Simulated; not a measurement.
# The 1T-HfSSe monolayer under a gate

Aim: charge, voltage and capacitance of the 1T-HfSSe monolayer in a field-effect set-up.

Method: plane-wave DFT, PBE-D3(BJ), built-in PAW.

### 1. The starting structure

The cell holds 3 atoms: 1 Se, 1 Hf and 1 S. Cell: a = 3.700 Å, b = 3.700 Å, c = 37.762 Å, α = 90.0°, β = 90.0°, γ = 120.0°. Vacuum lies along c.

### 2. Relaxation

The starting cell is a guess, so the in-plane lattice and the atoms are relaxed first, with the slab cut off from its images along the normal.

Contents of input.yaml:

```yaml
crystal:
  lattice:
    - [3.7, 0.0, 0.0]
    - [-1.85, 3.204293994, 0.0]
    - [0.0, 0.0, 37.7621215742]
  atoms:
    - { symbol: Se, position: [0.6666666667, 0.3333333333, 0.4554828829] }
    - { symbol: Hf, position: [0.0, 0.0, 0.5032135892] }
    - { symbol: S, position: [0.3333333333, 0.6666666667, 0.5445171171] }
  periodic: [true, true, false]
kpoints:
  mp_grid: { grid: [12, 12, 1] }
hamiltonian:
  xc: pbe
  dispersion: d3bj
scf:
  occupations: { method: fermi_dirac, width: 0.05 }
  convergence: { dr2_threshold: 1.0e-09 }
relax:
  f_tol: 0.004
  max_steps: 90
  cell: {}
output:
  write_potential: true
  write_density: true
  volumetric_format: npy
```

On the command line:

```bash
$ dft run input.yaml --threads 4 --pin off --max-ram 8192MiB --backend cpu --events-out ev --progress --plain --runs-dir out
```

Numbers of over 12 decimals in the logs are rounded to 6 here.

The log of the run:

```text
Warning: relax.cell: scf.convergence.dr2_threshold = 1e-9 eV is looser than the 1.68023650861e-10 eV advised for a relaxation that steers and ends on the stress (1e-10 eV for each atom of the cell: 3, times the square of relax.cell.stress_2d_tol = 0.05 N/m over 13.4 Å (the atoms' height at the walk's start and 5 Å past either face), 3.742e-2 GPa, over a crystal's default 0.05). What an SCF threshold leaves in a stress goes as its square root, and in the free energy as the threshold itself, and one threshold admits the most on a small cell: [figures from the program's tests cut] Set scf.convergence.dr2_threshold to 1.68023650861e-10 eV or tighter. [rest of the remark cut]
Engine: dft, aarch64-unknown-linux-gnu
Pseudopotentials: kind: paw
Pseudopotential: Se, paw, valence charge 16, recommended cutoff 420 eV (normal), Se.paw
Pseudopotential: Hf, paw, valence charge 26, recommended cutoff 420 eV (normal), Hf.paw
Pseudopotential: S, paw, valence charge 6, recommended cutoff 420 eV (normal), S.paw
Functional definition: PBE
  parameter kappa = 0.804
  parameter beta = 0.066725
  exchange = pbe_x(kappa = kappa, mu = beta*pi^2/3)
  correlation = pbe_c(beta = beta)
Crystal: 3 atoms, lattice volume = 447.703 Å³
Basis set: ecut = 420 eV, 8755 PW (Γ), exchange–correlation on 50×50×512 points (8 copies of the dense FFT grid, shifted against one another)
Bands: 29, of which v1, the nominal top of the filled ones, is band 24 counted from 1 (23 counted from 0)
Symmetry: 6 space group operations
Space group: P3m1 (ITA 156), of the structure as read, at distance tolerance 7.7e-5 Å
k-points: 19 of 144 (time reversal used)
Non-local potential: Se, projectors of the file, l = 0: 2, l = 1: 2, l = 2: 3, l = 3: 1
Non-local potential: Hf, projectors of the file, l = 0: 3, l = 1: 2, l = 2: 2, l = 3: 3
Non-local potential: S, projectors of the file, l = 0: 2, l = 1: 2, l = 2: 2
PAW form: soft (Blöchl's): semilocal exchange-correlation on the pseudo side does not see the compensation charge
PAW one-centre angular grid: Se, 590 points (default); XC on 64 Gauss nodes
PAW one-centre angular grid: Hf, 590 points (default); XC on 64 Gauss nodes
PAW one-centre angular grid: S, 110 points (default); XC on 64 Gauss nodes
Initial density: superposition of atomic densities (neutral atoms: chi_scale 0, normalization atom), corrected by the library's trained network
Initial wavefunctions: pseudopotential atomic-orbital guess
Functional: x = pbe(κ = 0.804, μ = 0.219515), c = pbe(β = 0.066725)
SCF iter   1: F=—  HF=-22097.272966 eV  |F-HF|=—  |Δ(HF+E_count)|=         —  Δρ=1.11e-3  dr2=6.32e-2  ethr=1.77e-3  ⟨swp⟩=12.5  Hψ=3364  notcnv=0
preconditioner: auto → Resta (q_TF=auto, 1.880 Å⁻¹)  ε∞=1.7  [insulator: Δε(μ)=0.401 eV  Ē_g=11.758 eV  σ=0.050 eV  W_gap=0.96  n_scr=22 (ndim 8)  ℏωp=9.6 eV  f_vac=0.815  D(μ)=0.03/eV (n_scr^D=0)  ε∞_Penn≈1.7  vacuum switching on, ρ_ref=1.0e-2 e/Å³]
SCF iter   2: F=—  HF=-22097.294990 eV  |F-HF|=—  |Δ(HF+E_count)|=   2.20e-2  Δρ=2.49e-3  dr2=3.14e-1  ethr=1.32e-4  ⟨swp⟩=4.6  Hψ=1365  notcnv=0  defer=3
preconditioner: auto → LDOS  [insulator: Δε(μ)=0.215 eV  Ē_g=11.761 eV  σ=0.050 eV  W_gap=0.77  n_scr=22 (ndim 8)  ℏωp=9.6 eV  f_vac=0.815  D(μ)=0.17/eV (n_scr^D=2)  ε∞_Penn≈1.7  β→1.0]
SCF iter   3: F=—  HF=-22097.266824 eV  |F-HF|=—  |Δ(HF+E_count)|=   2.82e-2  Δρ=3.67e-4  dr2=1.38e-3  ethr=1.32e-4  ⟨swp⟩=3.6  Hψ=896  notcnv=0  defer=3
SCF iter   4: F=—  HF=-22097.266427 eV  |F-HF|=—  |Δ(HF+E_count)|=   3.97e-4  Δρ=1.13e-4  dr2=1.34e-4  ethr=2.88e-6  ⟨swp⟩=3.3  Hψ=1196  notcnv=0  defer=3
SCF iter   5: F=—  HF=-22097.266452 eV  |F-HF|=—  |Δ(HF+E_count)|=   2.51e-5  Δρ=6.48e-5  dr2=7.42e-5  ethr=2.78e-7  ⟨swp⟩=3.3  Hψ=1048  notcnv=0  defer=3
SCF iter   6: F=—  HF=-22097.266424 eV  |F-HF|=—  |Δ(HF+E_count)|=   2.78e-5  Δρ=1.28e-5  dr2=8.98e-7  ethr=1.55e-7  ⟨swp⟩=2.5  Hψ=718  notcnv=0  defer=3
SCF iter   7: F=—  HF=-22097.266510 eV  |F-HF|=—  |Δ(HF+E_count)|=   8.59e-5  Δρ=3.98e-6  dr2=1.37e-7  ethr=1.87e-9  ⟨swp⟩=3.5  Hψ=1269  notcnv=0  defer=3
SCF iter   8: F=—  HF=-22097.266510 eV  |F-HF|=—  |Δ(HF+E_count)|=   8.32e-8  Δρ=1.57e-6  dr2=1.78e-8  ethr=2.86e-10  ⟨swp⟩=3.5  Hψ=1246  notcnv=0  defer=3
SCF iter   9: F=—  HF=-22097.266510 eV  |F-HF|=—  |Δ(HF+E_count)|=   8.05e-9  Δρ=5.94e-7  dr2=1.53e-9  ethr=3.72e-11  ⟨swp⟩=2.7  Hψ=1046  notcnv=0  defer=3
SCF iter  10: F=-22097.266510 eV  HF=-22097.266510 eV  |F-HF|=3.11e-9  |Δ(HF+E_count)|=   1.37e-8  Δρ=1.37e-7  dr2=6.42e-11  ethr=2.08e-12  ⟨swp⟩=11.5  Hψ=4153  notcnv=0
SCF 1 converged in 10 iterations: F = -22097.266510 eV  dr2 = 6.42e-11
  greatest PAW one-centre occupation: 1.000 electrons in one spin orbital (limit 2), on the Se atom at site 0 (counted from 0), in its partial waves of l = 2
relax step   1: F+E_penalty+E_count = -22097.26650991 eV  Δ(F+E_penalty+E_count) = +0.000e0 eV  max|allowed force component| = 1.798e0 eV/Å  Δτ_max = 0.0000 Å  P = -3.891 N/m  Ω = 447.703 Å³  fix = [c, alpha, beta]  reactions: c -0.000 N/m  (10 SCF iters, accepted)
Crystal: 3 atoms, lattice volume = 444.465 Å³
Basis set: ecut = 420 eV, 8707 PW (Γ), exchange–correlation on 50×50×512 points (8 copies of the dense FFT grid, shifted against one another)
Initial density: handed on by an earlier stage of this run
Initial wavefunctions: those handed on with the density
iter 1 solved again at ethr=5.54e-4 eV; its pass at ethr=3.10e-3 eV (dr2=2.66e-1 eV) is discarded
SCF iter   1: F=—  HF=-22097.639841 eV  |F-HF|=—  |Δ(HF+E_count)|=         —  Δρ=4.23e-3  dr2=2.85e-1  ethr=5.54e-4  ⟨swp⟩=2.0  Hψ=3893  notcnv=0
preconditioner: auto → Resta (q_TF=auto, 1.883 Å⁻¹)  ε∞=1.6  [insulator: Δε(μ)=0.714 eV  Ē_g=12.070 eV  σ=0.050 eV  W_gap=1.00  n_scr=22 (ndim 8)  ℏωp=9.6 eV  f_vac=0.825  D(μ)=0.00/eV (n_scr^D=0)  ε∞_Penn≈1.6  vacuum switching on, ρ_ref=1.1e-2 e/Å³]
SCF iter   2: F=—  HF=-22097.602974 eV  |F-HF|=—  |Δ(HF+E_count)|=   3.69e-2  Δρ=2.72e-3  dr2=1.03e-1  ethr=5.54e-4  ⟨swp⟩=4.3  Hψ=1038  notcnv=0
SCF iter   3: F=—  HF=-22097.580565 eV  |F-HF|=—  |Δ(HF+E_count)|=   2.24e-2  Δρ=1.02e-3  dr2=7.92e-3  ethr=2.15e-4  ⟨swp⟩=3.8  Hψ=1161  notcnv=0  defer=2
SCF iter   4: F=—  HF=-22097.581235 eV  |F-HF|=—  |Δ(HF+E_count)|=   6.70e-4  Δρ=7.12e-4  dr2=1.37e-2  ethr=1.65e-5  ⟨swp⟩=3.4  Hψ=1201  notcnv=0  defer=3
SCF iter   5: F=—  HF=-22097.579723 eV  |F-HF|=—  |Δ(HF+E_count)|=   1.51e-3  Δρ=2.07e-4  dr2=1.65e-4  ethr=1.65e-5  ⟨swp⟩=2.2  Hψ=766  notcnv=0  defer=6
SCF iter   6: F=—  HF=-22097.579794 eV  |F-HF|=—  |Δ(HF+E_count)|=   7.09e-5  Δρ=7.19e-5  dr2=2.08e-5  ethr=3.43e-7  ⟨swp⟩=3.3  Hψ=1231  notcnv=0  defer=6
[...]
iter 1 solved again at ethr=1.05e-5 eV; its pass at ethr=3.10e-3 eV (dr2=5.03e-3 eV) is discarded
SCF iter   1: F=—  HF=-22097.588074 eV  |F-HF|=—  |Δ(HF+E_count)|=         —  Δρ=5.93e-4  dr2=4.72e-3  ethr=1.05e-5  ⟨swp⟩=3.0  Hψ=3255  notcnv=0
preconditioner: auto → Resta (q_TF=auto, 1.884 Å⁻¹)  ε∞=1.6  [insulator: Δε(μ)=0.767 eV  Ē_g=12.018 eV  σ=0.050 eV  W_gap=1.00  n_scr=22 (ndim 8)  ℏωp=9.7 eV  f_vac=0.822  D(μ)=0.00/eV (n_scr^D=0)  ε∞_Penn≈1.6  vacuum switching on, ρ_ref=1.0e-2 e/Å³]
SCF iter   2: F=—  HF=-22097.587579 eV  |F-HF|=—  |Δ(HF+E_count)|=   4.95e-4  Δρ=3.99e-4  dr2=2.81e-3  ethr=9.83e-6  ⟨swp⟩=2.9  Hψ=904  notcnv=0
SCF iter   3: F=—  HF=-22097.587151 eV  |F-HF|=—  |Δ(HF+E_count)|=   4.28e-4  Δρ=1.85e-4  dr2=5.05e-4  ethr=5.85e-6  ⟨swp⟩=2.9  Hψ=1021  notcnv=0
SCF iter   4: F=—  HF=-22097.587114 eV  |F-HF|=—  |Δ(HF+E_count)|=   3.67e-5  Δρ=1.20e-4  dr2=1.55e-4  ethr=1.05e-6  ⟨swp⟩=2.7  Hψ=698  notcnv=0
SCF iter   5: F=—  HF=-22097.587097 eV  |F-HF|=—  |Δ(HF+E_count)|=   1.70e-5  Δρ=4.72e-5  dr2=1.47e-5  ethr=3.23e-7  ⟨swp⟩=2.8  Hψ=865  notcnv=0
SCF iter   6: F=—  HF=-22097.587098 eV  |F-HF|=—  |Δ(HF+E_count)|=   1.00e-6  Δρ=1.49e-5  dr2=8.70e-7  ethr=3.06e-8  ⟨swp⟩=2.7  Hψ=988  notcnv=0
SCF iter   7: F=—  HF=-22097.587184 eV  |F-HF|=—  |Δ(HF+E_count)|=   8.57e-5  Δρ=3.02e-6  dr2=2.59e-8  ethr=1.81e-9  ⟨swp⟩=3.0  Hψ=1053  notcnv=0
SCF iter   8: F=—  HF=-22097.587184 eV  |F-HF|=—  |Δ(HF+E_count)|=   2.83e-8  Δρ=1.48e-6  dr2=6.45e-9  ethr=5.41e-11  ⟨swp⟩=3.3  Hψ=1327  notcnv=0
SCF iter   9: F=—  HF=-22097.587184 eV  |F-HF|=—  |Δ(HF+E_count)|=   8.50e-9  Δρ=5.15e-7  dr2=9.52e-10  ethr=2.08e-12  ⟨swp⟩=10.2  Hψ=4846  notcnv=0
SCF iter  10: F=-22097.587184 eV  HF=-22097.587184 eV  |F-HF|=5.82e-11  |Δ(HF+E_count)|=  6.40e-10  Δρ=9.21e-8  dr2=4.13e-11  ethr=1.98e-12  ⟨swp⟩=9.3  Hψ=3711  notcnv=0
SCF 3 converged in 10 iterations: F = -22097.587184 eV  dr2 = 4.13e-11
relax step   3: F+E_penalty+E_count = -22097.58718414 eV  Δ(F+E_penalty+E_count) = -7.302e-3 eV  max|allowed force component| = 2.695e-2 eV/Å  Δτ_max = 0.0303 Å  P = -0.226 N/m  Ω = 443.196 Å³  energy of the carried Pulay correction = +8.763e-5 eV  fix = [c, alpha, beta]  reactions: c -0.000 N/m  (10 SCF iters, accepted)
[...]
relax step   4: F+E_penalty+E_count = -22097.58747571 eV  Δ(F+E_penalty+E_count) = -2.916e-4 eV  max|allowed force component| = 5.778e-3 eV/Å  Δτ_max = 0.0002 Å  P = -0.054 N/m  Ω = 442.030 Å³  energy of the carried Pulay correction = +1.104e-4 eV  fix = [c, alpha, beta]  reactions: c -0.000 N/m  (8 SCF iters, accepted)
[...]
relax step   5: F+E_penalty+E_count = -22097.58750593 eV  Δ(F+E_penalty+E_count) = -3.022e-5 eV  max|allowed force component| = 2.119e-3 eV/Å  Δτ_max = 0.0007 Å  P = -0.000 N/m  Ω = 441.561 Å³  energy of the carried Pulay correction = +1.196e-4 eV  fix = [c, alpha, beta]  reactions: c -0.000 N/m  (7 SCF iters, accepted)
Initial wavefunctions: pseudopotential atomic-orbital guess (no wavefunctions were taken with the density)
iter 1 solved again at ethr=4.10e-7 eV; its pass at ethr=3.10e-3 eV (dr2=1.97e-4 eV) is discarded
SCF iter   1: F=—  HF=-22097.587281 eV  |F-HF|=—  |Δ(HF+E_count)|=         —  Δρ=5.65e-6  dr2=3.93e-8  ethr=4.10e-7  ⟨swp⟩=5.7  Hψ=5827  notcnv=0
eigensolver tolerance schedule: the retry pair's looser diagonalisation over-reported the residual by 5011.12 of it (diagonalisation noise at 1.97 of the residual, at the tolerance the schedule requests for it); recorded, not acted on — ethr = c·dr2/N_el stays at c = 1.0e-1
preconditioner: auto → Resta (q_TF=auto, 1.885 Å⁻¹)  ε∞=1.6  [insulator: Δε(μ)=0.727 eV  Ē_g=12.028 eV  σ=0.050 eV  W_gap=1.00  n_scr=22 (ndim 8)  ℏωp=9.7 eV  f_vac=0.823  D(μ)=0.00/eV (n_scr^D=0)  ε∞_Penn≈1.6  vacuum switching on, ρ_ref=1.0e-2 e/Å³]
SCF iter   2: F=—  HF=-22097.587361 eV  |F-HF|=—  |Δ(HF+E_count)|=   8.00e-5  Δρ=3.06e-6  dr2=3.06e-8  ethr=8.18e-11  ⟨swp⟩=5.2  Hψ=1994  notcnv=0
SCF iter   3: F=—  HF=-22097.587361 eV  |F-HF|=—  |Δ(HF+E_count)|=  7.64e-10  Δρ=1.62e-6  dr2=5.57e-9  ethr=6.37e-11  ⟨swp⟩=2.8  Hψ=929  notcnv=0
SCF iter   4: F=—  HF=-22097.587361 eV  |F-HF|=—  |Δ(HF+E_count)|=   3.88e-9  Δρ=8.20e-7  dr2=1.07e-8  ethr=1.16e-11  ⟨swp⟩=3.0  Hψ=1009  notcnv=0
SCF iter   5: F=-22097.587361 eV  HF=-22097.587361 eV  |F-HF|=5.93e-10  |Δ(HF+E_count)|=  3.17e-10  Δρ=4.07e-7  dr2=4.19e-10  ethr=2.08e-12  ⟨swp⟩=13.9  Hψ=5113  notcnv=0
SCF 6 converged in 5 iterations: F = -22097.587361 eV  dr2 = 4.19e-10
relax step   6: F+E_penalty+E_count = -22097.58736146 eV  Δ(F+E_penalty+E_count) = +1.445e-4 eV  max|allowed force component| = 2.056e-3 eV/Å  Δτ_max = 0.0000 Å  P = +0.002 N/m  Ω = 441.561 Å³  fix = [c, alpha, beta]  reactions: c +0.000 N/m  stress off target by 1.96e-3 N/m on what of the cell is left free  SCF on the basis re-selected at this cell (its energy is not comparable with the rows above)  (5 SCF iters)
basis re-selected at this cell: Δ(F+E_penalty+E_count) = +1.445e-4 eV, ΔP = +0.002 N/m vs the last step (what re-selecting the basis moved, of the pressure what is left beyond the Pulay correction that the steps carried, after the strain that the cell walked since its last selection, with what the two solves' SCF thresholds leave and, on support functions, any second-order correction that the steps lacked; it is no m [...]
SCF converged after 5 iterations
Free energy (F): -22097.587361 eV
Harris-Foulkes:  -22097.587361 eV  (|F-HF|=5.93e-10)
Internal energy: -22097.587333 eV  (E = F + TS)
E sigma→0 (E₀):  -22097.587347 eV
Entropy (-TS):   -0.000028 eV (-0.009 meV/atom)
Fermi energy:    -5.376003 eV
--- Per-component energies (eV) ---
  E_band       = -1305.394231
  E_kinetic    = 646.138096
  E_local      = -153983.087350  (includes V_loc(G=0)·N_el)
  E_nonlocal   = -1811.727058
  E_hartree    = 76327.356307
  E_xc         = -501.177691
  E_vxc        = -451.485399  (∫ρ·V_xc dr)
  E_paw        = -9437.856489  (= ΣΔE_a)
  E_vpaw       = 1640.056653  (= ΣTr[D̂ρ^β])
  E_aug_tail   = -0.000582  (compensation charges beyond the density's cutoff)
  E_ewald      = 66663.491610
  E_disp       = -0.724175  (pairwise vdW)
  E_smearing   = -0.000028  (= −TS)
  E_closure    = -0.000000  (closes the sum)
  Σ components = -22097.587361   (vs F -22097.587361, Δ=0.00e0)
--- Forces (eV/Å), atoms counted from 1 ---
  atom   1  Se     0.00000000    -0.00000000     0.00048459
  atom   2  Hf     0.00000000     0.00000000    -0.00205655
  atom   3  S      0.00000000     0.00000000     0.00157003
  max |Σ_I F_I| component: 1.94e-6 eV/Å
--- 2D stress c σ (N/m, compression-positive) ---
        0.001958      -0.000000       0.000000
       -0.000000       0.001958       0.000000
        0.000000       0.000000       0.000000
  P = ½ c Tr σ = 0.0020 N/m
--- Band table (eV; the first three rows and the last of 19) ---
  k-point 0: bands = [... 20 lower, -8.5847, -7.0064, -5.7141, -5.7141, -4.1150, -4.1150, -3.5400, -1.1754, ... 1 higher]
  k-point 1: bands = [... 20 lower, -8.5513, -6.8487, -6.2905, -5.9438, -4.0907, -3.8425, -3.3430, -1.0761, ... 1 higher]
  k-point 2: bands = [... 20 lower, -8.4738, -7.4073, -6.5816, -6.3454, -4.2780, -3.3304, -2.9788, -1.4329, ... 1 higher]
  k-point 18: bands = [... 20 lower, -9.3037, -8.0407, -7.9247, -7.8324, -3.3596, -2.8134, -2.5628, -0.4969, ... 1 higher]
  the weakly bound empty levels are not read free of the cell's end (no_gap_told)
--- Relaxed structure (5 steps of the walk, 5 accepted, 1 SCFs on fresh bases) ---
  F+E_penalty+E_count = -22097.58736146 eV   max|allowed force component| = 2.056e-3 eV/Å   (the final SCF, on the basis selected at the relaxed cell)
  cell:  # Å, volume = 441.5614 Å³
    - [3.674532, 0, 0]
    - [-1.837266, 3.182238, 0]
    - [0, 0, 37.7621215742]
  atoms:
    - { symbol: Se, position: [0.666667, 0.333333, 0.459827] }
    - { symbol: Hf, position: [0, 0, 0.503139] }
    - { symbol: S, position: [0.333333, 0.666667, 0.540248] }
```

Wall time 34 s (4 threads of Arm Neoverse V2, shared host); peak memory 0.83 GiB; 2.2 min of CPU time.

The steps of the relaxation:

```csv
step,energy less that of the first step (eV),largest force component (eV/Å),volume (Å³)
1,0.0000,1.7984,447.70
2,-0.3134,0.3291,444.47
3,-0.3207,0.0269,443.20
4,-0.3210,0.0058,442.03
5,-0.3210,0.0021,441.56
6*,-0.3209,0.0021,441.56
```

Relaxation steps marked * repeat the geometry before them on a plane-wave basis chosen anew for their cell, so energy and pressure can jump there.

The run keeps the 6 symmetry operations that it works with, so distortions that break them were not tested.

```csv
cell as run,before,after,change
a (Å),3.700,3.675,-0.7 %
b (Å),3.700,3.675,-0.7 %
```

The atoms that moved most (Å, along periodic axes as changes of fractional coordinates times the final cell, across vacuum about the mean position):

```csv
atom,dx,dy,dz,length
Se1,0.000,0.000,0.164,0.164
S3,0.000,0.000,-0.161,0.161
```

Final coordinates:

```
Se Hf S
1.0
     3.67453    0.00000    0.00000
    -1.83727    3.18224    0.00000
     0.00000    0.00000   37.76212
Se Hf S
1 1 1
Direct
  0.66667 0.33333 0.45983
  0.00000 0.00000 0.50314
  0.33333 0.66667 0.54025
```

The lattice constant a goes from 3.700 to 3.675 Å.

[end of part 1 of 3]

[Logs are printed without paths, hosts, clocks, repeated set-up lines and the standing remarks that a program may print on its own settings, such as how far it seeks lower states.]

[Hosts, paths, dates, database ids (printed as entryN), source tags and the programs' standing remarks are cut or masked in the printed files.]

[Maps of the electrostatic potential energy from the program leave out the sawtooth potential of an applied field or a dipole correction, so their vacuum need not be flat; planar profiles and work functions include it.]
